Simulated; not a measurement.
An input for the program (ZrSeS (1T monolayer (Janus))):

```yaml
crystal:
  lattice:
    - [3.7477856942, 0.0, 0.0]
    - [-1.8738928471, 3.2456776191, 0.0]
    - [0.0, 0.0, 29.2]
  atoms:
    - { symbol: Zr, position: [0.0, 0.0, 0.504270718] }
    - { symbol: S, position: [0.3333333333, 0.6666666667, 0.551681759] }
    - { symbol: Se, position: [0.6666666667, 0.3333333333, 0.448318241] }
  periodic: [true, true, false]
kpoints:
  mp_grid: { grid: [6, 6, 1] }
hamiltonian:
  xc: pbe
  pseudopotentials: { kind: paw, paw: { folder: soft_1 } }
scf:
  occupations: { method: fixed }
gw:
  n_empty_bands: 113
  ecut_chi: 27.0
  qp_bands: [v2, c2]
  qp_kpoints: band_edges
  screening: { model: contour_deformation }
```

```sh
dft run input.yaml --threads 4 --pin off --max-ram 17510MiB --backend cpu --events-out ev --progress --plain --runs-dir out
```

Q: How long will it take on 4 threads of Arm Neoverse V1, shared host, and how much memory?

It took 30 s; on shared hardware allow 15 s to 60 s. Peak host memory was 1.2 GiB. The sizes that set the cost: 6973 plane waves a state, 7 irreducible k points, 130 bands summed, 127 plane waves in the screening and 11 SCF cycles.

The screening grows as filled bands × empty bands × pairs of k points, times the square of the screening basis for the matrix.

[Paths, hosts, dates, memory and timing lines, banners, echoed tables and standing remarks are left out of the program output.]

[Logs are printed without paths, hosts, clocks, repeated set-up lines and the standing remarks that a program may print on its own settings, such as how far it seeks lower states.]

[Runs of the session that timed out or met a known fault of the program may be left out.]

[Cells called generated may have been cut or substituted from an entry of the Crystallography Open Database or the Materials Project.]

[Hosts, paths, dates, database ids (printed as entryN), source tags and the programs' standing remarks are cut or masked in the printed files.]
